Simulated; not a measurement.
# Lattice dynamics of KCl (model cell, started as layered BN type)

Task: relax KCl (model cell, started as layered BN type), then find its harmonic phonons.

Program: an electronic-structure code. Level of theory: DFT PBEsol, scalar-relativistic, plane waves, PAW. Results are calculated unless marked as measured.

This is a report of a sequence of runs, with most program output left out.

The structure was built from a prototype and need not be the compound's stable phase.

### Step 1. The starting structure

The structure is hexagonal, space group P6_3/mmc (No. 194). Conventional cell: a = 5.083 Å, b = 5.083 Å, c = 7.337 Å, α = 90.00°, β = 90.00°, γ = 120.00°. Nearest to K lie 5 Cl at 2.93 to 3.67 Å. Nearest to Cl lie 5 K at 2.93 to 3.67 Å. Farther neighbours and most contacts between anions are not listed.

### Step 2. Relaxation

Harmonic phonons are second derivatives at a point where the forces vanish, and they are wanted at zero stress, so atoms and cell are relaxed first.

Contents of input.yaml:

```yaml
crystal:
  lattice:
    - [5.08322, 0.0, 0.0]
    - [-2.54161, 4.4022, 0.0]
    - [0.0, 0.0, 7.337]
  atoms:
    - { symbol: K, position: [0.333333, 0.666667, 0.25] }
    - { symbol: K, position: [0.666667, 0.333333, 0.75] }
    - { symbol: Cl, position: [0.666667, 0.333333, 0.25] }
    - { symbol: Cl, position: [0.333333, 0.666667, 0.75] }
kpoints:
  mp_grid: { grid: [6, 6, 4] }
hamiltonian:
  xc: pbesol
scf:
  occupations: { method: gaussian, width: 0.02 }
output:
  forces: true
  stress: true
  eigenvalues: true
  write_density: true
  write_potential: true
  elf: true
  volumetric_format: npy
relax:
  adjacent_minimum: "off"
  f_tol: 0.005
  max_steps: 80
  cell: { stress_tol: 0.05 }
```

Started as:

```
$ dft run input.yaml --threads 4 --pin off --max-ram 7168MiB --backend cpu --events-out ev --progress --plain --runs-dir out
```

Wall time 6.5 s (4 threads of Intel Xeon Platinum 8488C (Sapphire Rapids), shared host); peak memory 0.53 GiB; 23 s of CPU time.

Relaxation path:

| step | energy less that of the first step (eV) | largest force component (eV/Å) | pressure (GPa) | volume (Å³) |
| --- | --- | --- | --- | --- |
| 1 | 0.0000 | 0.0000 | 0.02 | 164.18 |
| 2 | -0.0970 | 0.0000 | -0.23 | 160.89 |
| 3 | -0.1984 | 0.0000 | -0.21 | 155.27 |
| 4 | -0.2678 | 0.0000 | 0.06 | 149.73 |
| 5 | -0.2780 | 0.0000 | -0.11 | 151.70 |
| 6 | -0.2786 | 0.0000 | 0.00 | 150.45 |
| 7* | -0.2786 | 0.0000 | 0.00 | 150.45 |

Relaxation steps marked * repeat the geometry before them on a plane-wave basis chosen anew for their cell, so energy and pressure can jump there.

The run keeps the 24 symmetry operations that it works with, so distortions that break them were not tested.

| cell as run | before | after | change |
| --- | --- | --- | --- |
| a (Å) | 5.083 | 5.300 | +4.3 % |
| b (Å) | 5.083 | 5.300 | +4.3 % |
| c (Å) | 7.337 | 6.185 | -15.7 % |
| volume (Å³/atom) | 41.05 | 37.61 | -8.4 % |

The relaxed structure:

```cif
data_structure
_symmetry_space_group_name_H-M 'P 1'
_symmetry_Int_Tables_number 1
_cell_length_a 5.2997
_cell_length_b 5.2997
_cell_length_c 6.1854
_cell_angle_alpha 90.000
_cell_angle_beta 90.000
_cell_angle_gamma 120.000
_cell_volume 150.45
loop_
_atom_site_label
_atom_site_type_symbol
_atom_site_fract_x
_atom_site_fract_y
_atom_site_fract_z
_atom_site_occupancy
K1 K 0.33333 0.66667 0.25000 1
K2 K 0.66667 0.33333 0.75000 1
Cl3 Cl 0.66667 0.33333 0.25000 1
Cl4 Cl 0.33333 0.66667 0.75000 1
```

This step gave:

```
pressure           : 0.003391 GPa
gap on the k-mesh  : 4.806 eV
volume per atom    : 37.61 Å³
direct gap on mesh : 4.806 eV
```

ELF in the ac plane at fractional y = 0.333, with atoms of K and Cl within 0.2 Å of it. It is the smooth field of the valence electrons, not physical close to the nuclei.

Ten even steps from '_' (0.00) to '@' (0.87), each cell a mean:
```
____....__________......______
__--==--::____::++%%%%##==____
..==++++--____++@@@@@@@@%%--__
..++****--__..##@@%%##@@@@==__
..++****--__..##@@%%##@@@@==__
..==++++--____++@@@@@@@@%%--__
__::==--..____..++##%%**--____
____....__________......______
______________..::----::::..__
____________--**%%%%%%%%##++..
__________..++%%@@@@@@@@@@##--
__________..##@@@@%%##@@@@%%==
__________..##@@@@**--%%@@@@++
__________..**@@@@%%##@@@@%%==
__________..++%%@@@@@@@@@@##--
____________--**%%%%%%%%##++..
______________..::::::::::..__
```
Columns run along a (5.3 Å), rows up along c (6.2 Å). Atoms in or near the plane, at fractional coordinates: K at (0.67, 0.75), Cl at (0.67, 0.25).

Valence density in the ac plane at fractional y = 0.333, with atoms of K and Cl within 0.2 Å of it. It is the smooth field of the valence electrons, not physical close to the nuclei.

Values in e/Å³, 17 rows by 15 columns, each cell a mean:
```
0.0 0.0 0.0 0.0 0.0 0.0 0.0 0.0 0.1 0.1 0.1 0.1 0.1 0.0 0.0
0.0 0.0 0.0 0.0 0.0 0.0 0.0 0.1 0.3 0.7 0.8 0.5 0.2 0.1 0.0
0.0 0.0 0.1 0.1 0.0 0.0 0.1 0.3 1.1 2.4 2.8 1.8 0.6 0.1 0.0
0.0 0.1 0.1 0.1 0.1 0.0 0.1 0.5 2.0 3.8 4.1 3.2 1.2 0.2 0.1
0.0 0.1 0.1 0.1 0.1 0.0 0.1 0.5 2.0 3.8 4.1 3.2 1.2 0.2 0.1
0.0 0.0 0.1 0.1 0.0 0.0 0.1 0.3 1.0 2.3 2.7 1.7 0.6 0.1 0.0
0.0 0.0 0.0 0.0 0.0 0.0 0.0 0.1 0.3 0.6 0.7 0.4 0.2 0.0 0.0
0.0 0.0 0.0 0.0 0.0 0.0 0.0 0.0 0.1 0.1 0.1 0.1 0.1 0.0 0.0
0.0 0.0 0.0 0.0 0.0 0.0 0.0 0.0 0.1 0.1 0.1 0.1 0.1 0.0 0.0
0.0 0.0 0.0 0.0 0.0 0.0 0.0 0.1 0.2 0.4 0.4 0.3 0.2 0.1 0.0
0.0 0.0 0.0 0.0 0.0 0.0 0.1 0.3 0.7 1.1 1.3 0.9 0.5 0.2 0.1
0.0 0.0 0.0 0.0 0.0 0.0 0.2 0.5 1.3 1.6 1.4 1.6 0.9 0.3 0.1
0.0 0.0 0.0 0.0 0.0 0.1 0.2 0.6 1.5 1.0 0.3 1.5 1.1 0.4 0.1
0.0 0.0 0.0 0.0 0.0 0.0 0.1 0.5 1.2 1.6 1.4 1.6 0.9 0.3 0.1
0.0 0.0 0.0 0.0 0.0 0.0 0.1 0.3 0.6 1.1 1.3 0.9 0.4 0.2 0.1
0.0 0.0 0.0 0.0 0.0 0.0 0.0 0.1 0.2 0.4 0.4 0.3 0.2 0.1 0.0
0.0 0.0 0.0 0.0 0.0 0.0 0.0 0.0 0.1 0.1 0.1 0.1 0.1 0.0 0.0
```
Columns run along a (5.3 Å), rows up along c (6.2 Å). Atoms in or near the plane, at fractional coordinates: K at (0.67, 0.75), Cl at (0.67, 0.25).

Electrostatic potential energy in the ac plane at fractional y = 0.333, with atoms of K and Cl within 0.2 Å of it. With pseudopotentials it is smooth inside the atoms' cores, unlike the true potential.

Values in eV, 17 rows by 15 columns, each cell a mean:
```
  6   6   6   6   6   6   5   4   3   2   2   2   4   5   5
  6   6   6   6   6   5   4   2  -2  -9 -11  -6   0   3   5
  6   6   6   6   6   5   3  -2 -15 -31 -35 -25  -8   1   4
  5   6   6   6   6   5   2  -6 -28 -44 -46 -39 -17  -1   4
  5   6   6   6   6   5   2  -6 -28 -44 -46 -39 -17  -1   4
  6   6   6   6   6   5   3  -1 -15 -31 -35 -24  -8   1   4
  6   6   6   6   6   5   4   2  -1  -7  -9  -4   1   3   5
  6   6   6   6   6   6   5   4   3   2   2   3   4   5   5
  6   6   6   6   6   6   6   6   5   4   4   5   5   6   6
  6   5   5   5   5   6   6   6   4   2   1   3   5   6   6
  5   5   4   4   5   6   6   4  -3 -16 -21 -10   1   5   6
  5   4   4   4   5   5   5   0 -21 -43 -45 -36 -10   4   6
  5   4   4   4   4   5   5  -3 -30 -46 -46 -42 -16   3   5
  5   4   4   4   5   5   5   0 -20 -41 -44 -34  -9   4   6
  5   5   4   5   5   6   6   4  -3 -16 -20 -10   1   5   6
  6   5   5   5   5   6   6   6   4   2   2   3   5   6   6
  6   6   6   6   6   6   6   6   5   5   4   5   5   6   6
```
Columns run along a (5.3 Å; values clipped at the 3rd and 97th percentile), rows up along c (6.2 Å). Atoms in or near the plane, at fractional coordinates: K at (0.67, 0.75), Cl at (0.67, 0.25).

In this step the volume went from 41.05 to 37.61 Å³/atom.

### Step 3. Bringing the structure to rest

The relaxation is repeated from its end on the same settings, as a check that it has come to rest.

input.yaml, the sections that differ from step 2:

```yaml
crystal:
  lattice:
    - [5.2997134009, 0.0, 0.0]
    - [-2.6498567004, 4.5896864379, 0.0]
    - [0.0, 0.0, 6.1853552145]
  atoms:
    - { symbol: K, position: [0.3333333333, 0.6666666667, 0.25] }
    - { symbol: K, position: [0.6666666667, 0.3333333333, 0.75] }
    - { symbol: Cl, position: [0.6666666667, 0.3333333333, 0.25] }
    - { symbol: Cl, position: [0.3333333333, 0.6666666667, 0.75] }
# kpoints, hamiltonian, scf, output, relax: as in step 2
```

Wall time 1.8 s (4 threads); peak memory 0.49 GiB; 5.9 s of CPU time.

Little changed from the start: no atom moved by 0.005 Å and no cell edge by 0.1 %.

Numbers from this step:

```yaml
pressure: 0.003399 GPa
```

In this step the volume went from 37.61 to 37.61 Å³/atom.

### Step 4. Relaxing to small forces for the phonons

Phonons need a cell at rest on their own settings, so the relaxation is repeated with tight tolerances on forces and stress, using the mesh and the filling of the phonon run that follows.

input.yaml, the sections that differ from step 3:

```yaml
scf:
  occupations: { method: fixed }
output:
  forces: true
  stress: true
  eigenvalues: true
relax:
  adjacent_minimum: "off"
  f_tol: 0.001
  max_steps: 60
  cell: { stress_tol: 0.01 }
# crystal, kpoints, hamiltonian: as in step 3
```

Wall time 2.4 s (4 threads); peak memory 0.5 GiB.

Little changed from the start: no atom moved by 0.005 Å and no cell edge by 0.1 %.

Numbers from this step:

```yaml
pressure: 0.001471 GPa
volume_per_atom: 37.62 Å³
```

The forces vanish by symmetry and the pressure is 0.001 GPa, within the tolerances set. The cell now holds 37.62 Å³/atom.

### Step 5. Zone-centre response

The zone centre comes first: it holds the modes that light can see, as far as symmetry allows. The response to a homogeneous field gives the Born charges and the dielectric tensor, and its change with displacement the Raman tensors.

Contents of input.yaml:

```yaml
crystal:
  lattice:
    - [5.2996135067, 0.0, 0.0]
    - [-2.6498067533, 4.589599927, 0.0]
    - [0.0, 0.0, 6.186275813]
  atoms:
    - { symbol: K, position: [0.3333333333, 0.6666666667, 0.25] }
    - { symbol: K, position: [0.6666666667, 0.3333333333, 0.75] }
    - { symbol: Cl, position: [0.6666666667, 0.3333333333, 0.25] }
    - { symbol: Cl, position: [0.3333333333, 0.6666666667, 0.75] }
kpoints:
  mp_grid: { grid: [6, 6, 4] }
hamiltonian:
  xc: pbesol
scf:
  occupations: { method: fixed }
output:
  eigenvalues: true
phonons:
  method: dfpt
  dielectric: true
  rigid_motions: translations
  raman: true
```

Elapsed: 75 s, on 4 threads; peak memory 1.4 GiB; 4.7 min of CPU time.

Numbers from this step:

```
sum-rule residual before enforcement                    : 1.11e-4 eV/Å²
miss of the charge sum rule                             : 2.13e-5 e
point group                                             : 6/mmm
highest optical mode at the zone centre (no LO-TO term) : 154.9 cm⁻¹
lowest optical zone-centre mode                         : 59.47 cm⁻¹
mean high-frequency dielectric constant                 : 2.066
largest Born charge (third of the trace)                : 1.065 e
mean static dielectric constant                         : 3.939
top of the zone-centre spectrum with the field          : 207.9 cm⁻¹
```

Without the LO-TO term. Patterns of degenerate modes are one choice out of their space. Modes at Γ, with each element's share of the kinetic energy:

| mode | frequency (cm⁻¹) | symmetry | K % | Cl % |
| --- | --- | --- | --- | --- |
| 1 | 0.0 | acoustic | 52 | 48 |
| 2 | 0.0 | acoustic | 52 | 48 |
| 3 | 0.0 | acoustic | 52 | 48 |
| 4 | 59.5 | E2g | 52 | 48 |
| 5 | 59.5 | E2g | 52 | 48 |
| 6 | 97.9 | B1g | 54 | 46 |
| 7 | 145.3 | E2g | 48 | 52 |
| 8 | 145.3 | E2g | 48 | 52 |
| 9 | 146.0 | A2u | 48 | 52 |
| 10 | 146.4 | E1u | 48 | 52 |
| 11 | 146.4 | E1u | 48 | 52 |
| 12 | 154.9 | B1g | 46 | 54 |

Displacements in mode 4 (59.5 cm⁻¹), the largest set to 1:
```
K1   0.00 -0.99  0.00
K2   0.00  0.99  0.00
Cl3  0.00 -1.00  0.00
Cl4  0.00  1.00  0.00
```

Displacements in mode 9 (146.0 cm⁻¹), the largest set to 1:
```
K1   0.00  0.00 -0.91
K2   0.00  0.00 -0.91
Cl3  0.00  0.00  1.00
Cl4  0.00  0.00  1.00
```

Optical modes at the zone centre, without and with the macroscopic field of the longitudinal modes; each column is sorted by frequency, so a row need not hold one and the same mode. Modes with and without the field, by row:

| rank among optical modes | no field (cm⁻¹) | q along (1, 0, 0) (cm⁻¹) | q along (0, 0, 1) (cm⁻¹) |
| --- | --- | --- | --- |
| 1 | 59.5 | 59.5 | 59.5 |
| 2 | 59.5 | 59.5 | 59.5 |
| 3 | 97.9 | 97.9 | 97.9 |
| 4 | 145.3 | 145.3 | 145.3 |
| 5 | 145.3 | 145.3 | 145.3 |
| 6 | 146 | 146 | 146.4 |
| 7 | 146.4 | 146.4 | 146.4 |
| 8 | 146.4 | 154.9 | 154.9 |
| 9 | 154.9 | 198.7 | 207.9 |

Born charge (rows field, columns displacement) (e), principal values of the symmetric part by kind of site:

| atom | atoms with these values | low | middle | high | mean |
| --- | --- | --- | --- | --- | --- |
| K1 | 2 | 1.02 | 1.02 | 1.15 | 1.07 |
| Cl3 | 2 | -1.15 | -1.02 | -1.02 | -1.07 |

In full for Cl3:

```
-1.02  0.00  0.00
 0.00 -1.02  0.00
 0.00  0.00 -1.15
```

High-frequency dielectric tensor:

```
2.03 0.00 0.00
0.00 2.03 0.00
0.00 0.00 2.14
```

Static dielectric tensor (ions relaxed, fixed cell):

```
3.74 0.00 0.00
0.00 3.74 0.00
0.00 0.00 4.33
```

Transverse modes. Lines of the infrared spectrum (strongest = 100):

| position (cm⁻¹) | lines merged | relative intensity |
| --- | --- | --- |
| 60 | 1 | 0.0 |
| 98 | 1 | 0.0 |
| 145 | 1 | 0.0 |
| 146 | 2 | 100 |
| 155 | 1 | 0.0 |

Activity x (w_L - w)^4 (n + 1)/w, 532 nm, 300 K; modes without the macroscopic field alone. Lines of the Raman spectrum (strongest = 100):

| position (cm⁻¹) | lines merged | relative intensity |
| --- | --- | --- |
| 60 | 1 | 8.0 |
| 98 | 1 | 0.0 |
| 145 | 1 | 100 |
| 146 | 2 | 0.0 |
| 155 | 1 | 0.0 |

Before it was imposed, the acoustic sum rule was missed by 1.1e-4 eV/Å² and the charge sum rule by 2.1e-5 e. Small misses are needed for a sound result but don't prove that mesh and cutoff are converged. The lowest optical mode is real, 59.5 cm⁻¹.

### Step 6. The dispersion

The mesh has a single point along some directions, so zone-edge points there are not solved. Linear response on a 2×2×1 q mesh gives force constants as far as a supercell of that size would, and the tensors from the zone-centre run are typed in so that the long-range dipole term is interpolated apart.

input.yaml, the sections that differ from step 5:

```yaml
phonons:
  method: dfpt
  qmesh: [2, 2, 1]
  temperatures: { t_max: 1000, t_step: 50 }
  qpath:
    path:
      - [[0.0, 0.0, 0.0], [0.5, 0.0, 0.0], [0.33333333, 0.33333333, 0.0], [0.0, 0.0, 0.0], [0.0, 0.0, 0.5], [0.5, 0.0, 0.5], [0.33333333, 0.33333333, 0.5], [0.0, 0.0, 0.5]]
      - [[0.5, 0.0, 0.5], [0.5, 0.0, 0.0]]
      - [[0.33333333, 0.33333333, 0.5], [0.33333333, 0.33333333, 0.0]]
    npoints: 10
  non_analytic_term:
    high_frequency_dielectric_tensor: [[2.0305, 0.0, 0.0], [0.0, 2.0305, 0.0], [0.0, 0.0, 2.1361]]
    born_effective_charges:
      - { species: K, tensor: [[1.0209, 0.0, 0.0], [0.0, 1.0209, 0.0], [0.0, 0.0, 1.1537]] }
      - { species: K, tensor: [[1.0209, 0.0, 0.0], [0.0, 1.0209, 0.0], [0.0, 0.0, 1.1537]] }
      - { species: Cl, tensor: [[-1.0209, 0.0, 0.0], [0.0, -1.0209, 0.0], [0.0, 0.0, -1.1537]] }
      - { species: Cl, tensor: [[-1.0209, 0.0, 0.0], [0.0, -1.0209, 0.0], [0.0, 0.0, -1.1537]] }
    source: "zone-centre run at this cell"
# crystal, kpoints, hamiltonian, scf, output: as in step 5
```

Wall time 19 s (4 threads); peak memory 0.8 GiB; 71 s of CPU time.

This step gave:

```yaml
sum_rule_residual_before_enforcement: 5.33e-6 eV/Å²
lowest_optical_zone_centre_mode: 59.46 cm⁻¹
lowest_mode_on_the_q_mesh_acoustic_modes_at_gamma_apart: 19.07 cm⁻¹
highest_frequency_at_a_solved_wavevector_no_lo_to_term_at_gamma: 154.9 cm⁻¹
```

Frequencies (cm⁻¹) solved at each irreducible wavevector; negative means imaginary. Frequencies by wavevector, by row:

| q in reciprocal lattice units | star | mode 1 | mode 2 | mode 3 | mode 4 | mode 10 | mode 11 | mode 12 |
| --- | --- | --- | --- | --- | --- | --- | --- | --- |
| 0 0 0 | 1 | 0 | 0 | 0 | 59.5 | 146.4 | 146.4 | 154.9 |
| 0 -0.5 0 | 3 | 19.1 | 53.4 | 75.1 | 75.5 | 145.5 | 149 | 152 |

Symmetry leaves 2 wavevectors to solve. The lowest mode among them, the acoustic zeros apart, lies at q = (0, -0.5, 0) and is real, 19.1 cm⁻¹.

### Step 7. Another isotope, element Cl, natural mass 35.45 amu

An isotope changes the mass and not the force constants, so no new electronic calculation is needed; the shifts show which modes move this element.

The same force constants with the mass of Cl changed from 35.450 to 36.966 u (phonopy, no LO-TO term). Both lists are sorted by frequency; levels can cross, so a row need not hold one and the same mode. Modes under 3 cm⁻¹ are left out. Isotope shifts, by row:

| q | rank | natural mass (cm⁻¹) | changed mass (cm⁻¹) |
| --- | --- | --- | --- |
| 0 0 0 | 4 | 59.46 | 58.86 |
| 0 0 0 | 5 | 59.46 | 58.86 |
| 0 0 0 | 6 | 97.89 | 96.92 |
| 0 0 0 | 7 | 145.3 | 143.7 |
| 0 0 0 | 8 | 145.3 | 143.7 |
| 0 0 0 | 9 | 146 | 144.4 |
| 0 0 0 | 10 | 146.4 | 144.8 |
| 0 0 0 | 11 | 146.4 | 144.8 |
| 0 0 0 | 12 | 154.9 | 153.2 |
| 0 -0.5 0 | 1 | 19.07 | 18.88 |
| 0 -0.5 0 | 2 | 53.36 | 52.83 |
| 0 -0.5 0 | 3 | 75.1 | 74.34 |
| 0 -0.5 0 | 4 | 75.49 | 74.74 |
| 0 -0.5 0 | 5 | 97.5 | 96.53 |
| 0 -0.5 0 | 6 | 123.8 | 122.8 |
| 0 -0.5 0 | 7 | 140.8 | 139.3 |
| 0 -0.5 0 | 8 | 143 | 141.3 |
| 0 -0.5 0 | 9 | 144.4 | 142.9 |
| 0 -0.5 0 | 10 | 145.5 | 143.9 |
| 0 -0.5 0 | 11 | 149 | 147.4 |
| 0 -0.5 0 | 12 | 152 | 150.3 |

A mode of this element alone would shift by -2.07 %. The highest zone-centre frequency without the field goes from 154.9 to 153.2 cm⁻¹ (-1.1 %). The product of the frequency ratios over all optical modes at Γ is 0.909; the product rule, (m/m′)^(3k/2) (M′/M)^(3/2) with k = 2 such atoms and M the mass of the cell, gives 0.909.

### Step 8. Another isotope, element K, natural mass 39.0983 amu

The same for K, from 39.10 to 40.96 u.

A mode of this element alone would shift by -2.30 %. The highest zone-centre frequency without the field goes from 154.9 to 153.3 cm⁻¹ (-1.0 %). The product of the frequency ratios over all optical modes at Γ is 0.903; the product rule, (m/m′)^(3k/2) (M′/M)^(3/2) with k = 2 such atoms and M the mass of the cell, gives 0.902.

### Step 9. Summary of results

| Quantity | Value |
| --- | --- |
| space group after relaxation (within 0.01 Å) | P6_3/mmc |
| volume per atom | 37.6 Å³ |
| gap on the k-mesh | 4.81 eV |
| highest optical mode at the zone centre (no LO-TO term) | 155 cm⁻¹ |
| top of the zone-centre spectrum with the field | 208 cm⁻¹ |
| lowest optical zone-centre mode | 59.5 cm⁻¹ |
| mean high-frequency dielectric constant | 2.07 |
| mean static dielectric constant | 3.94 |
| largest Born charge (third of the trace) | 1.07 e |
| lowest mode on the q mesh (acoustic modes at Γ apart) | 19.1 cm⁻¹ |
| imaginary modes on the 2×2×1 q mesh | none |

**Reading.** The structure is a minimum as far as tested: no mode is imaginary at the 2 irreducible wavevectors of the 2×2×1 mesh, and the softest away from the acoustic zeros lies at 19 cm⁻¹. Without the field, the optical modes at Γ span 59 to 155 cm⁻¹. With the macroscopic field of the longitudinal modes the top of the zone-centre spectrum lies at 208 cm⁻¹, against 155 cm⁻¹ without it. Lattice motion raises the mean dielectric constant from 2.066 to 3.939. The strongest infrared line is at 146 cm⁻¹. Averaged over orientations, the strongest Raman line at 532 nm and 300 K is at 145 cm⁻¹. The q mesh is too sparse to interpolate, so only the solved wavevectors are given. The program warns that the interpolation holds no quadrupole term, so branches close to Γ can be off in this crystal. The starting cell was built on a prototype and not taken from a measurement, so the phase need not exist. These are harmonic frequencies at zero temperature: anharmonic shifts, linewidths and thermal expansion are left out.

[Logs are printed without paths, hosts, clocks, repeated set-up lines and the standing remarks that a program may print on its own settings, such as how far it seeks lower states.]

[Hosts, paths, dates, database ids (printed as entryN), source tags and the programs' standing remarks are cut or masked in the printed files.]
